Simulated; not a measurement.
# Calculated records

**Phonons of SiBRh3 (Rh3SiB antiperovskite)**

The structure is cubic, space group Pm-3m (No. 221). Conventional cell: a = 3.970 Å, b = 3.970 Å, c = 3.970 Å, α = 90.00°, β = 90.00°, γ = 90.00°. Si has 12 Rh at 2.81 Å nearest. Nearest to Rh lie 2 B at 1.99 Å and 4 Si at 2.81 Å and 8 Rh at 2.81 Å. Nearest to B lie 6 Rh at 1.99 Å. Farther neighbours are not listed.

```xyz
5
Lattice="3.9702 0.0000 0.0000 0.0000 3.9702 0.0000 0.0000 0.0000 3.9702" Properties=species:S:1:pos:R:3 pbc="T T T"
Si    0.0000    0.0000    0.0000
Rh    1.9851    1.9851    0.0000
Rh    1.9851    0.0000    1.9851
Rh    0.0000    1.9851    1.9851
B     1.9851    1.9851    1.9851
```

```
method                                              : DFT LDA, scalar-relativistic, plane waves, PAW
program                                             : unnamed code
settings of one run                                 : cutoff 420 eV, 6×6×6 k-mesh, Methfessel-Paxton occupations, smearing width 0.2 eV, 2×2×2 q-mesh
cost                                                : 5 runs, 3 min in all on 4 threads of Arm Neoverse V1, shared host (the runs of this entry)
notes                                               : The structure was built from a prototype and need not be the compound’s stable phase. The program’s warnings: vibrations at or below zero. The structure is a hand-built model. The structure was built by hand as an ordered model, and its stability against other phases was not tested.
phonon run of the rows without a label of their own : LDA, q 2×2×2, k 6×6×6
softest mode on the q mesh                          : -160 cm⁻¹ at q = (0.5, 0.5, 0.5)
highest frequency, solved or plainly interpolated   : 774 cm⁻¹
```

The lattice is dynamically unstable at this level: a mode at q = (0.5, 0.5, 0.5) is imaginary, 160i cm⁻¹, so no harmonic coupling constant or resistivity is defined for this structure. These meshes are coarse, and single modes of a metal can move by tens of cm⁻¹ with the k mesh. The phonon runs are not spin-polarised.

[Logs are printed without paths, hosts, clocks, repeated set-up lines and the standing remarks that a program may print on its own settings, such as how far it seeks lower states.]

[Hosts, paths, dates, database ids (printed as entryN), source tags and the programs' standing remarks are cut or masked in the printed files.]
